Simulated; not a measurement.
## 1T-SiS2 monolayer in a perpendicular field

Aim: how the 1T-SiS2 monolayer screens a field along its normal, and what the field does to its bands. A positive field points along +c.

Method: plane-wave DFT, PBE-D3(BJ), built-in PAW.

**1. Set-up**

The cell holds 3 atoms: 2 S and 1 Si. Cell: a = 3.300 Å, b = 3.300 Å, c = 34.589 Å, α = 90.0°, β = 90.0°, γ = 120.0°. Vacuum lies along c.

**2. Relaxing the slab**

The starting cell is a guess, so the in-plane lattice and the atoms are relaxed first, with the slab cut off from its images along the normal.

Input file input.yaml:

```yaml
crystal:
  lattice:
    - [3.3, 0.0, 0.0]
    - [-1.65, 2.8578838325, 0.0]
    - [0.0, 0.0, 34.5888543835]
  atoms:
    - { symbol: S, position: [0.6666666667, 0.3333333333, 0.4741411733] }
    - { symbol: Si, position: [0.0, 0.0, 0.5] }
    - { symbol: S, position: [0.3333333333, 0.6666666667, 0.5258588267] }
  periodic: [true, true, false]
kpoints:
  mp_grid: { grid: [12, 12, 1] }
hamiltonian:
  xc: pbe
  dispersion: d3bj
scf:
  occupations: { method: fermi_dirac, width: 0.05 }
  convergence: { dr2_threshold: 1.0e-09 }
relax:
  f_tol: 0.004
  max_steps: 90
  cell: {}
output:
  write_potential: true
  write_density: true
  volumetric_format: npy
```

The run is started by

```sh
$ dft run input.yaml --threads 2 --pin off --max-ram 3072MiB --backend cpu --events-out ev --progress --plain --runs-dir out
```

Numbers of over 12 decimals in the logs are rounded to 6 here.

Output:

```text
Warning: relax.cell: scf.convergence.dr2_threshold = 1e-9 eV is looser than the 2.15862920333e-10 eV advised for a relaxation that steers and ends on the stress (1e-10 eV for each atom of the cell: 3, times the square of relax.cell.stress_2d_tol = 0.05 N/m over 11.8 Å (the atoms' height at the walk's start and 5 Å past either face), 4.241e-2 GPa, over a crystal's default 0.05). What an SCF threshold leaves in a stress goes as its square root, and in the free energy as the threshold itself, and one threshold admits the most on a small cell: [figures from the program's tests cut] Set scf.convergence.dr2_threshold to 2.15862920333e-10 eV or tighter. [rest of the remark cut]
Engine: dft, x86_64-unknown-linux-gnu
Pseudopotentials: kind: paw
Pseudopotential: S, paw, valence charge 6, recommended cutoff 420 eV (normal), S.paw
Pseudopotential: Si, paw, valence charge 4, recommended cutoff 420 eV (normal), Si.paw
Functional definition: PBE
  parameter kappa = 0.804
  parameter beta = 0.066725
  exchange = pbe_x(kappa = kappa, mu = beta*pi^2/3)
  correlation = pbe_c(beta = beta)
Crystal: 3 atoms, lattice volume = 326.208 Å³
Basis set: ecut = 420 eV, 6475 PW (Γ), exchange–correlation on 48×48×480 points (8 copies of the dense FFT grid, shifted against one another)
Bands: 12, of which v1, the nominal top of the filled ones, is band 8 counted from 1 (7 counted from 0)
Symmetry: 12 space group operations
Space group: P-3m1 (ITA 164), of the structure as read, at distance tolerance 6.9e-5 Å
k-points: 19 of 144
Non-local potential: S, projectors of the file, l = 0: 2, l = 1: 2, l = 2: 2
Non-local potential: Si, projectors of the file, l = 0: 2, l = 1: 2, l = 2: 2
PAW form: soft (Blöchl's): semilocal exchange-correlation on the pseudo side does not see the compensation charge
PAW one-centre angular grid: S, 110 points (default); XC on 64 Gauss nodes
PAW one-centre angular grid: Si, 110 points (default); XC on 64 Gauss nodes
Initial density: superposition of atomic densities (neutral atoms: chi_scale 0, normalization atom), corrected by the library's trained network
Initial wavefunctions: pseudopotential atomic-orbital guess
Functional: x = pbe(κ = 0.804, μ = 0.219515), c = pbe(β = 0.066725)
SCF iter   1: F=—  HF=-2439.503773 eV  |F-HF|=—  |Δ(HF+E_count)|=         —  Δρ=2.06e-3  dr2=8.90e-3  ethr=1.77e-3  ⟨swp⟩=14.9  Hψ=3067  notcnv=0
preconditioner: auto → Resta (q_TF=auto, 1.651 Å⁻¹)  ε∞=1.5  [insulator: Δε(μ)=1.672 eV  Ē_g=11.965 eV  σ=0.050 eV  W_gap=1.00  n_scr=18 (ndim 8)  ℏωp=8.2 eV  f_vac=0.823  D(μ)=0.00/eV (n_scr^D=0)  ε∞_Penn≈1.5  vacuum switching on, ρ_ref=1.0e-2 e/Å³]
SCF iter   2: F=—  HF=-2439.501712 eV  |F-HF|=—  |Δ(HF+E_count)|=   2.06e-3  Δρ=9.28e-4  dr2=1.56e-3  ethr=5.57e-5  ⟨swp⟩=4.4  Hψ=838  notcnv=0
SCF iter   3: F=—  HF=-2439.502627 eV  |F-HF|=—  |Δ(HF+E_count)|=   9.15e-4  Δρ=2.56e-4  dr2=3.14e-4  ethr=9.75e-6  ⟨swp⟩=3.3  Hψ=511  notcnv=0
SCF iter   4: F=—  HF=-2439.502705 eV  |F-HF|=—  |Δ(HF+E_count)|=   7.83e-5  Δρ=5.24e-5  dr2=6.44e-6  ethr=1.96e-6  ⟨swp⟩=3.2  Hψ=508  notcnv=0
SCF iter   5: F=—  HF=-2439.502704 eV  |F-HF|=—  |Δ(HF+E_count)|=   9.22e-7  Δρ=9.77e-6  dr2=4.98e-7  ethr=4.03e-8  ⟨swp⟩=3.7  Hψ=559  notcnv=0
SCF iter   6: F=—  HF=-2439.502685 eV  |F-HF|=—  |Δ(HF+E_count)|=   1.85e-5  Δρ=1.60e-6  dr2=6.73e-9  ethr=3.11e-9  ⟨swp⟩=3.1  Hψ=451  notcnv=0
SCF iter   7: F=-2439.502686 eV  HF=-2439.502686 eV  |F-HF|=8.11e-10  |Δ(HF+E_count)|=   3.28e-8  Δρ=3.26e-7  dr2=4.02e-10  ethr=6.25e-12  ⟨swp⟩=14.5  Hψ=2154  notcnv=0
SCF 1 converged in 7 iterations: F = -2439.502686 eV  dr2 = 4.02e-10
  greatest PAW one-centre occupation: 0.873 electrons in one spin orbital (limit 2), on the S atom at site 2 (counted from 0), in its partial waves of l = 0
relax step   1: F+E_penalty+E_count = -2439.50268551 eV  Δ(F+E_penalty+E_count) = +0.000e0 eV  max|allowed force component| = 6.382e0 eV/Å  Δτ_max = 0.0000 Å  P = +21.829 N/m  Ω = 326.208 Å³  fix = [c, alpha, beta]  reactions: c +0.000 N/m  (7 SCF iters, accepted)
Crystal: 3 atoms, lattice volume = 330.906 Å³
Basis set: ecut = 420 eV, 6583 PW (Γ), exchange–correlation on 48×48×480 points (8 copies of the dense FFT grid, shifted against one another)
Initial density: handed on by an earlier stage of this run
Initial wavefunctions: those handed on with the density
iter 1 solved again at ethr=2.56e-3 eV; its pass at ethr=3.10e-3 eV (dr2=4.09e-1 eV) is discarded
SCF iter   1: F=—  HF=-2441.653371 eV  |F-HF|=—  |Δ(HF+E_count)|=         —  Δρ=7.91e-3  dr2=3.89e-1  ethr=2.56e-3  ⟨swp⟩=1.1  Hψ=2644  notcnv=0
preconditioner: auto → Resta (q_TF=auto, 1.647 Å⁻¹)  ε∞=1.5  [insulator: Δε(μ)=1.642 eV  Ē_g=11.382 eV  σ=0.050 eV  W_gap=1.00  n_scr=18 (ndim 8)  ℏωp=8.2 eV  f_vac=0.809  D(μ)=0.00/eV (n_scr^D=0)  ε∞_Penn≈1.5  vacuum switching on, ρ_ref=9.4e-3 e/Å³]
SCF iter   2: F=—  HF=-2441.562999 eV  |F-HF|=—  |Δ(HF+E_count)|=   9.04e-2  Δρ=2.95e-3  dr2=3.31e-2  ethr=2.43e-3  ⟨swp⟩=4.3  Hψ=647  notcnv=0
SCF iter   3: F=—  HF=-2441.554935 eV  |F-HF|=—  |Δ(HF+E_count)|=   8.06e-3  Δρ=1.67e-3  dr2=3.76e-3  ethr=2.07e-4  ⟨swp⟩=3.5  Hψ=630  notcnv=0
SCF iter   4: F=—  HF=-2441.554774 eV  |F-HF|=—  |Δ(HF+E_count)|=   1.61e-4  Δρ=1.76e-4  dr2=1.08e-4  ethr=2.35e-5  ⟨swp⟩=2.4  Hψ=382  notcnv=0
SCF iter   5: F=—  HF=-2441.554770 eV  |F-HF|=—  |Δ(HF+E_count)|=   4.06e-6  Δρ=3.13e-5  dr2=2.07e-6  ethr=6.75e-7  ⟨swp⟩=3.4  Hψ=521  notcnv=0
SCF iter   6: F=—  HF=-2441.554634 eV  |F-HF|=—  |Δ(HF+E_count)|=   1.37e-4  Δρ=6.99e-6  dr2=3.26e-7  ethr=1.29e-8  ⟨swp⟩=3.3  Hψ=492  notcnv=0
SCF iter   7: F=—  HF=-2441.554633 eV  |F-HF|=—  |Δ(HF+E_count)|=   5.92e-8  Δρ=1.22e-6  dr2=3.05e-9  ethr=2.04e-9  ⟨swp⟩=2.9  Hψ=434  notcnv=0
SCF iter   8: F=-2441.554633 eV  HF=-2441.554633 eV  |F-HF|=4.36e-10  |Δ(HF+E_count)|=   1.20e-9  Δρ=2.78e-7  dr2=1.76e-10  ethr=6.25e-12  ⟨swp⟩=13.4  Hψ=2037  notcnv=0
SCF 2 converged in 8 iterations: F = -2441.554633 eV  dr2 = 1.76e-10
  greatest PAW one-centre occupation: 0.866 electrons in one spin orbital (limit 2), on the S atom at site 2 (counted from 0), in its partial waves of l = 0
relax step   2: F+E_penalty+E_count = -2441.55463344 eV  Δ(F+E_penalty+E_count) = -2.052e0 eV  max|allowed force component| = 3.488e0 eV/Å  Δτ_max = 0.1950 Å  P = +6.072 N/m  Ω = 330.906 Å³  energy of the carried Pulay correction = -8.827e-5 eV  fix = [c, alpha, beta]  reactions: c +0.000 N/m  (8 SCF iters, accepted)
Crystal: 3 atoms, lattice volume = 325.351 Å³
iter 1 solved again at ethr=1.03e-3 eV; its pass at ethr=3.10e-3 eV (dr2=1.65e-1 eV) is discarded
SCF iter   1: F=—  HF=-2442.372527 eV  |F-HF|=—  |Δ(HF+E_count)|=         —  Δρ=6.40e-3  dr2=1.44e-1  ethr=1.03e-3  ⟨swp⟩=1.8  Hψ=2789  notcnv=0
preconditioner: auto → Resta (q_TF=auto, 1.651 Å⁻¹)  ε∞=1.6  [insulator: Δε(μ)=1.585 eV  Ē_g=10.965 eV  σ=0.050 eV  W_gap=1.00  n_scr=18 (ndim 8)  ℏωp=8.2 eV  f_vac=0.798  D(μ)=0.00/eV (n_scr^D=0)  ε∞_Penn≈1.6  vacuum switching on, ρ_ref=8.7e-3 e/Å³]
SCF iter   2: F=—  HF=-2442.341633 eV  |F-HF|=—  |Δ(HF+E_count)|=   3.09e-2  Δρ=2.76e-3  dr2=2.36e-2  ethr=8.98e-4  ⟨swp⟩=3.6  Hψ=553  notcnv=0
SCF iter   3: F=—  HF=-2442.337138 eV  |F-HF|=—  |Δ(HF+E_count)|=   4.49e-3  Δρ=1.41e-3  dr2=4.58e-3  ethr=1.48e-4  ⟨swp⟩=3.2  Hψ=525  notcnv=0
SCF iter   4: F=—  HF=-2442.336425 eV  |F-HF|=—  |Δ(HF+E_count)|=   7.13e-4  Δρ=1.84e-4  dr2=6.83e-5  ethr=2.86e-5  ⟨swp⟩=2.6  Hψ=435  notcnv=0
SCF iter   5: F=—  HF=-2442.336479 eV  |F-HF|=—  |Δ(HF+E_count)|=   5.36e-5  Δρ=1.96e-5  dr2=1.11e-6  ethr=4.27e-7  ⟨swp⟩=3.3  Hψ=506  notcnv=0
SCF iter   6: F=—  HF=-2442.336463 eV  |F-HF|=—  |Δ(HF+E_count)|=   1.61e-5  Δρ=4.35e-6  dr2=4.20e-8  ethr=6.96e-9  ⟨swp⟩=3.4  Hψ=513  notcnv=0
SCF iter   7: F=—  HF=-2442.336463 eV  |F-HF|=—  |Δ(HF+E_count)|=   3.34e-8  Δρ=1.04e-6  dr2=4.29e-9  ethr=2.62e-10  ⟨swp⟩=3.1  Hψ=487  notcnv=0
SCF iter   8: F=-2442.336463 eV  HF=-2442.336463 eV  |F-HF|=3.32e-10  |Δ(HF+E_count)|=  5.92e-10  Δρ=1.44e-7  dr2=4.75e-11  ethr=6.25e-12  ⟨swp⟩=12.1  Hψ=1874  notcnv=0
SCF 3 converged in 8 iterations: F = -2442.336463 eV  dr2 = 4.75e-11
  greatest PAW one-centre occupation: 0.867 electrons in one spin orbital (limit 2), on the S atom at site 2 (counted from 0), in its partial waves of l = 0
relax step   3: F+E_penalty+E_count = -2442.33646304 eV  Δ(F+E_penalty+E_count) = -7.818e-1 eV  max|allowed force component| = 5.738e-1 eV/Å  Δτ_max = 0.1947 Å  P = -0.205 N/m  Ω = 325.351 Å³  energy of the carried Pulay correction = +1.624e-5 eV  fix = [c, alpha, beta]  reactions: c -0.000 N/m  (8 SCF iters, accepted)
[...]
relax step   4: F+E_penalty+E_count = -2442.35981097 eV  Δ(F+E_penalty+E_count) = -2.335e-2 eV  max|allowed force component| = 1.314e-1 eV/Å  Δτ_max = 0.0504 Å  P = +0.132 N/m  Ω = 319.393 Å³  energy of the carried Pulay correction = +1.303e-4 eV  fix = [c, alpha, beta]  reactions: c +0.000 N/m  (7 SCF iters, accepted)
[...]
relax step   5: F+E_penalty+E_count = -2442.36118099 eV  Δ(F+E_penalty+E_count) = -1.370e-3 eV  max|allowed force component| = 5.610e-3 eV/Å  Δτ_max = 0.0098 Å  P = +0.006 N/m  Ω = 320.688 Å³  energy of the carried Pulay correction = +1.054e-4 eV  fix = [c, alpha, beta]  reactions: c +0.000 N/m  (6 SCF iters, accepted)
[...]
relax step   6: F+E_penalty+E_count = -2442.36118293 eV  Δ(F+E_penalty+E_count) = -1.940e-6 eV  max|allowed force component| = 7.075e-4 eV/Å  Δτ_max = 0.0004 Å  P = -0.001 N/m  Ω = 320.686 Å³  energy of the carried Pulay correction = +1.054e-4 eV  fix = [c, alpha, beta]  reactions: c -0.000 N/m  (4 SCF iters, accepted)
Initial wavefunctions: pseudopotential atomic-orbital guess (no wavefunctions were taken with the density)
iter 1 solved again at ethr=2.60e-7 eV; its pass at ethr=3.10e-3 eV (dr2=4.16e-5 eV) is discarded
SCF iter   1: F=—  HF=-2442.361131 eV  |F-HF|=—  |Δ(HF+E_count)|=         —  Δρ=2.99e-6  dr2=4.42e-9  ethr=2.60e-7  ⟨swp⟩=5.7  Hψ=4115  notcnv=0
eigensolver tolerance schedule: the retry pair's looser diagonalisation over-reported the residual by 9423.66 of it (diagonalisation noise at 3.78 of the residual, at the tolerance the schedule requests for it); recorded, not acted on — ethr = c·dr2/N_el stays at c = 1.0e-1
preconditioner: auto → Resta (q_TF=auto, 1.655 Å⁻¹)  ε∞=1.6  [insulator: Δε(μ)=1.393 eV  Ē_g=10.899 eV  σ=0.050 eV  W_gap=1.00  n_scr=18 (ndim 8)  ℏωp=8.3 eV  f_vac=0.798  D(μ)=0.00/eV (n_scr^D=0)  ε∞_Penn≈1.6  vacuum switching on, ρ_ref=8.6e-3 e/Å³]
SCF iter   2: F=—  HF=-2442.361119 eV  |F-HF|=—  |Δ(HF+E_count)|=   1.23e-5  Δρ=1.50e-6  dr2=2.73e-9  ethr=2.76e-11  ⟨swp⟩=5.6  Hψ=835  notcnv=0
SCF iter   3: F=-2442.361119 eV  HF=-2442.361119 eV  |F-HF|=3.15e-9  |Δ(HF+E_count)|=   4.07e-9  Δρ=9.10e-7  dr2=2.64e-10  ethr=6.25e-12  ⟨swp⟩=14.8  Hψ=2458  notcnv=0
SCF 7 converged in 3 iterations: F = -2442.361119 eV  dr2 = 2.64e-10
relax step   7: F+E_penalty+E_count = -2442.36111897 eV  Δ(F+E_penalty+E_count) = +6.396e-5 eV  max|allowed force component| = 6.820e-4 eV/Å  Δτ_max = 0.0000 Å  P = -0.006 N/m  Ω = 320.686 Å³  fix = [c, alpha, beta]  reactions: c -0.000 N/m  stress off target by 5.89e-3 N/m on what of the cell is left free  SCF on the basis re-selected at this cell (its energy is not comparable with the rows above)  (3 SCF iters)
basis re-selected at this cell: Δ(F+E_penalty+E_count) = +6.396e-5 eV, ΔP = -0.005 N/m vs the last step (what re-selecting the basis moved, of the pressure what is left beyond the Pulay correction that the steps carried, after the strain that the cell walked since its last selection, with what the two solves' SCF thresholds leave and, on support functions, any second-order correction that the steps lacked; it is no m [...]
SCF converged after 3 iterations
Free energy (F): -2442.361119 eV
Harris-Foulkes:  -2442.361119 eV  (|F-HF|=3.15e-9)
Internal energy: -2442.361119 eV  (E = F + TS)
E sigma→0 (E₀):  -2442.361119 eV
Entropy (-TS):   -0.000000 eV (-0.000 meV/atom)
Fermi energy:    -5.682932 eV
--- Per-component energies (eV) ---
  E_band       = -191.383222
  E_kinetic    = 259.586144
  E_local      = -18144.144423  (includes V_loc(G=0)·N_el)
  E_nonlocal   = 80.516752
  E_hartree    = 8924.583211
  E_xc         = -251.184261
  E_vxc        = -224.153135  (∫ρ·V_xc dr)
  E_paw        = -1713.237098  (= ΣΔE_a)
  E_vpaw       = -12.354963  (= ΣTr[D̂ρ^β])
  E_aug_tail   = 0.000008  (compensation charges beyond the density's cutoff)
  E_ewald      = 8402.288761
  E_disp       = -0.770214  (pairwise vdW)
  E_smearing   = -0.000000  (= −TS)
  E_closure    = -0.000000  (closes the sum)
  Σ components = -2442.361119   (vs F -2442.361119, Δ=0.00e0)
--- Forces (eV/Å), atoms counted from 1 ---
  atom   1  S     -0.00000000     0.00000000     0.00068199
  atom   2  Si    -0.00000000     0.00000000     0.00000000
  atom   3  S      0.00000000    -0.00000000    -0.00068199
  max |Σ_I F_I| component: 2.65e-31 eV/Å
--- 2D stress c σ (N/m, compression-positive) ---
       -0.005887       0.000000       0.000000
        0.000000      -0.005887       0.000000
        0.000000       0.000000      -0.000000
  P = ½ c Tr σ = -0.0059 N/m
--- Band table (eV; the first three rows and the last of 19) ---
  k-point 0: bands = [... 4 lower, -6.8294, -6.8294, -6.7538, -6.7538, -2.3836, -1.7563, -1.1521, -1.1521]
  k-point 1: bands = [... 4 lower, -7.5457, -7.3687, -6.9785, -6.4434, -2.1338, -1.4063, -1.0001, -0.9444]
  k-point 2: bands = [... 4 lower, -8.0044, -7.9507, -7.4615, -6.4063, -2.6817, -0.8878, -0.3907, -0.1870]
  k-point 18: bands = [... 4 lower, -11.3023, -10.8350, -7.5158, -7.5158, -3.2639, 0.1033, 0.1033, 1.4632]
  the weakly bound empty levels are not read free of the cell's end (no_gap_told)
--- Relaxed structure (6 steps of the walk, 6 accepted, 1 SCFs on fresh bases) ---
  F+E_penalty+E_count = -2442.36111897 eV   max|allowed force component| = 6.820e-4 eV/Å   (the final SCF, on the basis selected at the relaxed cell)
  cell:  # Å, volume = 320.6857 Å³
    - [3.271948, 0.0, 0]
    - [-1.635974, 2.833590, 0]
    - [0, 0, 34.5888543835]
  atoms:
    - { symbol: S, position: [0.666667, 0.333333, 0.461691] }
    - { symbol: Si, position: [0, 0, 0.5] }
    - { symbol: S, position: [0.333333, 0.666667, 0.538309] }
```

Run time: 7.2 s. Hardware: 2 threads of AMD EPYC 9R45, shared host; peak memory 0.59 GiB; 14 s of CPU time.

Step by step:

| step | energy less that of the first step (eV) | largest force component (eV/Å) | volume (Å³) |
| --- | --- | --- | --- |
| 1 | 0.0000 | 6.3821 | 326.21 |
| 2 | -2.0519 | 3.4875 | 330.91 |
| 3 | -2.8338 | 0.5738 | 325.35 |
| 4 | -2.8571 | 0.1314 | 319.39 |
| 5 | -2.8585 | 0.0056 | 320.69 |
| 6 | -2.8585 | 0.0007 | 320.69 |
| 7* | -2.8584 | 0.0007 | 320.69 |

Relaxation steps marked * repeat the geometry before them on a plane-wave basis chosen anew for their cell, so energy and pressure can jump there.

The run keeps the 12 symmetry operations that it works with, so distortions that break them were not tested.

| cell as run | before | after | change |
| --- | --- | --- | --- |
| a (Å) | 3.300 | 3.272 | -0.9 % |
| b (Å) | 3.300 | 3.272 | -0.9 % |

The atoms that moved most (Å, along periodic axes as changes of fractional coordinates times the final cell, across vacuum about the mean position):

| atom | dx | dy | dz | length |
| --- | --- | --- | --- | --- |
| S3 | 0.000 | 0.000 | 0.431 | 0.431 |
| S1 | 0.000 | 0.000 | -0.431 | 0.431 |

Final coordinates:

```xyz
3
Lattice="3.2719 0.0000 0.0000 -1.6360 2.8336 0.0000 0.0000 0.0000 34.5889" Properties=species:S:1:pos:R:3
S     1.6360    0.9445   15.9694
Si    0.0000    0.0000   17.2944
S     0.0000    1.8891   18.6195
```

The lattice constant a goes from 3.300 to 3.272 Å.

[end of part 1 of 2]

[Logs are printed without paths, hosts, clocks, repeated set-up lines and the standing remarks that a program may print on its own settings, such as how far it seeks lower states.]

[Hosts, paths, dates, database ids (printed as entryN), source tags and the programs' standing remarks are cut or masked in the printed files.]

[Maps of the electrostatic potential energy from the program leave out the sawtooth potential of an applied field or a dipole correction, so their vacuum need not be flat; planar profiles and work functions include it.]
